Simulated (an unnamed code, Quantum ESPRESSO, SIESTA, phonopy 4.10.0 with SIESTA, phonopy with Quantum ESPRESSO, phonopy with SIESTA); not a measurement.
# InSnH3 (Pm-3m): converging finite-displacement phonons, part 3 of 3

Which setting is enough for the force constants of InSnH3 (Pm-3m)?

Quantum ESPRESSO 7.5; DFT LDA, plane waves, GBRV ultrasoft pseudopotentials (first level; the others are named where they enter).

So far, highest optical zone-centre mode (no LO-TO term) (cm⁻¹): step 5 (force constants by phonopy, Quantum ESPRESSO LDA (own cell)) 371; step 10 (from forces to phonons, shift 0.001 Å) 354; step 13 (force constants by phonopy, shift 0.005 Å) 345; step 16 (force constants by phonopy, shift 0.05 Å) 343; step 19 (from forces to phonons, shift 0.1 Å) 339.

The structure was built from a prototype and need not be the compound's stable phase.

## 21. Forces on displaced atoms, shift 0.2 Å

Level of this step: DFT LDA, numerical atomic orbitals (DZP), PseudoDojo norm-conserving pseudopotentials converted to PSML (SIESTA).

File forces.py:

```python
import os
import numpy as np
from ase.io import read, write
from ase.units import Rydberg
from ase.calculators.siesta import Siesta
from ase.calculators.siesta.parameters import Species
from glob import glob

def calculator(label):
    return Siesta(label='siesta', directory=label, command='mpirun -n 4 siesta < PREFIX.fdf > PREFIX.out', xc='PW92', basis_set='DZP',
                  energy_shift=0.02 * Rydberg, mesh_cutoff=800 * Rydberg, spin='non-polarized', pseudo_path=os.path.abspath('pseudo'), symlink_pseudos=True,
                  species=[Species(symbol=e, basis_set='DZP', pseudopotential=e + '.psml') for e in ['In', 'Sn', 'H']],
                  fdf_arguments={'kgrid.MonkhorstPack': ['10 0 0 0.0', '0 10 0 0.0', '0 0 10 0.0'], 'SCF.DM.Tolerance': 1e-6, 'MaxSCFIterations': 200, 'SCF.MustConverge': True,
                                 'ElectronicTemperature': '0.1 eV', 'SCF.Mixer.Weight': 0.2, 'SCF.Mixer.History': 8, 'Diag.ParallelOverK': True,
                                 'Grid.CellSampling': ['0.5 0.5 0.0', '0.5 0.0 0.5', '0.0 0.5 0.5']})

forces = []
for name in sorted(glob('POSCAR-*')):
    atoms = read(name, format='vasp')
    atoms.calc = calculator(name.replace('POSCAR', 'disp'))
    forces.append(atoms.get_forces())
    print(name, 'energy', round(atoms.get_potential_energy(), 6), 'eV  largest force', round(float(abs(forces[-1]).max()), 5), 'eV/A', flush=True)
np.save('forces.npy', np.array(forces))
```

File POSCAR:

```
In Sn H 
 1.0000000000000000
     4.0813071999999986    0.0000000000000000    0.0000000000000000
     0.0000000000000000    4.0813071999999986    0.0000000000000000
     0.0000000000000000    0.0000000000000000    4.0813071999999986
 In  Sn  H  
   1   1   3
Direct
  0.0000000000000000  0.0000000000000000  0.0000000000000000
  0.5000000000000000  0.5000000000000000  0.5000000000000000
  0.5000000000000000  0.5000000000000000  0.0000000000000000
  0.5000000000000000  0.0000000000000000  0.5000000000000000
  0.0000000000000000  0.5000000000000000  0.5000000000000000
```

File displace.py:

```python
import phonopy
from phonopy.interface.calculator import read_crystal_structure, write_supercells_with_displacements

cell, info = read_crystal_structure('POSCAR', interface_mode='vasp')
ph = phonopy.Phonopy(cell, supercell_matrix=[1, 1, 1], primitive_matrix='P')
ph.generate_displacements(distance=0.2)
write_supercells_with_displacements('vasp', ph.supercell, ph.supercells_with_displacements)
ph.save('phonopy_disp.yaml')
print(len(ph.supercells_with_displacements), 'displaced supercells of', len(ph.supercell), 'atoms')
```

Started as:

```bash
$ python displace.py
$ python forces.py
```

The program printed:

```text
POSCAR-001 energy -3982.609004 eV  largest force 0.34667 eV/A
POSCAR-002 energy -3982.578534 eV  largest force 0.76313 eV/A
POSCAR-003 energy -3982.633623 eV  largest force 0.08901 eV/A
```

The largest force components lie between 0.089 and 0.76 eV/Å.

## 22. From forces to phonons, shift 0.2 Å

File phonons.py:

```python
import numpy as np
import phonopy

ph = phonopy.load('phonopy_disp.yaml', produce_fc=False, is_nac=False)
f = np.load('forces.npy')
ph.forces = f - f.mean(axis=1, keepdims=True)
ph.produce_force_constants()
ph.symmetrize_force_constants()
ph.run_qpoints([[0, 0, 0]])
print('THz', np.round(ph.qpoints.frequencies[0], 3))
ph.set_irreps([0, 0, 0], degeneracy_tolerance=0.05)
ph.show_irreps()
```

Started as:

```bash
$ python phonons.py
```

The program printed:

```text
THz [-0.     0.     0.     2.373  2.373  2.373  6.928  6.928  6.928  9.327
  9.327  9.327 13.427 13.427 13.427]

-------------------------------
  Irreducible representations
-------------------------------
q-point: [0. 0. 0.]
Point group: m-3m
Point group at q-point: m-3m

Original rotation matrices:

     1         2         3         4         5         6
 --------  --------  --------  --------  --------  --------
  1  0  0  -1  0  0   0 -1  0   0  1  0  -1  0  0   1  0  0
  0  1  0   0 -1  0   1  0  0  -1  0  0   0 -1  0   0  1  0
  0  0  1   0  0 -1   0  0  1   0  0 -1   0  0  1   0  0 -1

     7         8         9        10        11        12
 --------  --------  --------  --------  --------  --------
[...]
13        14        15        16        17        18
 --------  --------  --------  --------  --------  --------
[...]
37        38        39        40        41        42
[...]
43        44        45        46        47        48
[...]
Transformation matrix:

 1.000  0.000  0.000
 0.000  1.000  0.000
[...]
C2        sgd       C3        S6        C4        S4
[...]
C3        S6        C2        sgd       C3        S6
[...]
C4        S4        C3        S6        C4        S4
[...]
C3        S6        C2        sgd       C3        S6
 --------  --------  --------  --------  --------  --------
[...]
C2        sgd       C3        S6        C4        S4
 --------  --------  --------  --------  --------  --------
[...]
0  0 -1   0  0  1   0  0 -1   0  0  1   0  0 -1   0  0  1
  0 -1  0   0  1  0  -1  0  0   1  0  0   0  1  0   0 -1  0

Character table:

  1 (  -0.000): T1u
    ( 3,   0.0) ( 3, 180.0) ( 1,   0.0) ( 1, 180.0) ( 1, 180.0) ( 1,   0.0)
    ( 1,   0.0) ( 1, 180.0) ( 1, 180.0) ( 1,   0.0) ( 1, 180.0) ( 1,   0.0)
    ( 1, 180.0) ( 1,   0.0) ( 1, 180.0) ( 1,   0.0) ( 0,   0.0) ( 0,   0.0)
[...]
4 (   2.373): T1u
[...]
7 (   6.928): T2u
[...]
10 (   9.327): T1u
[...]
13 (  13.427): T1u
[...]
( 0,   0.0) ( 0,   0.0) ( 1, 180.0) ( 1,   0.0) ( 0,   0.0) ( 0,   0.0)
    ( 1, 180.0) ( 1,   0.0) ( 0,   0.0) ( 0,   0.0) ( 1,   0.0) ( 1, 180.0)
```

The highest optical mode goes from 371 cm⁻¹ in the first run to 448 cm⁻¹ in the same cell.

## 23. The two compared: Quantum ESPRESSO LDA GBRV ultrasoft 40 (own cell) and SIESTA LDA DZP, shift 0.2 A

Numbers from this step:

```yaml
root_mean_square_difference: 63.47 cm⁻¹
largest_difference: 77.17 cm⁻¹
```

Optical modes, paired by symmetry label. Frequencies side by side, by row:

```tsv
q (reciprocal lattice)	mode	Quantum ESPRESSO LDA GBRV ultrasoft 40 (own cell) (cm⁻¹)	SIESTA LDA DZP, shift 0.2 A (cm⁻¹)
0 0 0	4	67.41	79.15
0 0 0	5	67.41	79.15
0 0 0	6	67.41	79.15
0 0 0	7	233.9	311.1
0 0 0	8	233.9	311.1
0 0 0	9	233.9	311.1
0 0 0	10	295.7	231.1
0 0 0	11	295.7	231.1
0 0 0	12	295.7	231.1
0 0 0	13	371.4	447.9
0 0 0	14	371.4	447.9
0 0 0	15	371.4	447.9
```

The largest difference on the solved modes is 77.2 cm⁻¹, 21 % of the first level's highest frequency, on a mode that goes from 234 to 311 cm⁻¹.

## 24. All levels side by side

Results are set side by side.

Optical modes at the zone centre, no LO-TO term. Levels:

```tsv
level	volume (Å³/atom)	highest (cm⁻¹)	median (cm⁻¹)	lowest optical (cm⁻¹)	imaginary modes
Quantum ESPRESSO LDA GBRV ultrasoft 40 (own cell)	13.6	371.4	264.8	67.4	0
SIESTA LDA DZP, shift 0.02 A	13.6	340.9	216.9	53.1	0
SIESTA LDA DZP, shift 0.001 A	13.6	353.6	238.1	55.1	0
SIESTA LDA DZP, shift 0.005 A	13.6	344.6	224.4	58	0
SIESTA LDA DZP, shift 0.05 A	13.6	343.1	216.5	52.4	0
SIESTA LDA DZP, shift 0.1 A	13.6	338.8	252	73.7	0
SIESTA LDA DZP, shift 0.2 A	13.6	447.9	271.1	79.2	0
```

The highest mode spans 338.8 to 447.9 cm⁻¹ over the rows.

## 25. Summary of results

```yaml
space_group_after_relaxation: Pm-3m
highest_and_lowest_optical_mode_quantum_espresso_lda_gbrv_ultrasoft_40_own_cell: 371 and 67 cm⁻¹
highest_and_lowest_optical_mode_siesta_lda_dzp_shift_0p02_a: 341 and 53 cm⁻¹
highest_and_lowest_optical_mode_siesta_lda_dzp_shift_0p001_a: 354 and 55 cm⁻¹
highest_and_lowest_optical_mode_siesta_lda_dzp_shift_0p005_a: 345 and 58 cm⁻¹
highest_and_lowest_optical_mode_siesta_lda_dzp_shift_0p05_a: 343 and 52 cm⁻¹
highest_and_lowest_optical_mode_siesta_lda_dzp_shift_0p1_a: 339 and 74 cm⁻¹
highest_and_lowest_optical_mode_siesta_lda_dzp_shift_0p2_a: 448 and 79 cm⁻¹
highest_optical_zone_centre_mode_no_lo_to_term_first_level: 371.4 cm⁻¹
```

In words: No other member holds the modes within 4 cm⁻¹ of shift 0.02 A; the nearest moves one by 4.2 cm⁻¹, so the series doesn't show convergence. Against the plane-wave reference shift 0.02 A misses by 12 % of its highest frequency (root mean square), an offset that the series doesn't resolve (program, basis, potentials); shift 0.1 A comes nearer, at 5.4 %. With Quantum ESPRESSO LDA the optical modes of InSnH3 at the zone centre run from 67 to 371 cm⁻¹, so it is stable at Γ. No row of the table has an imaginary mode at the zone centre; other wavevectors were not solved. All members share one cell. Only the limit of small shifts gives harmonic frequencies; anharmonic terms grow as the square of the shift, soonest in soft modes. Linewidths and thermal expansion are left out. In a metal the frequencies hang on the k mesh and the smearing, most of all near Kohn anomalies. The unnamed code's run uses PAW files made for PBE under another functional. The structure is a hypothetical one, built on a prototype. The electrons are smeared by 0.1 eV in the forces, which acts like an electron temperature; in a metal or semimetal, modes can move by several per cent with it and with the k mesh.

[Host names and launcher messages were left out of these logs when they were recorded.]

[Logs are printed without paths, hosts, clocks, repeated set-up lines and the standing remarks that a program may print on its own settings, such as how far it seeks lower states.]

[Hosts, paths, dates, database ids (printed as entryN), source tags and the programs' standing remarks are cut or masked in the printed files.]
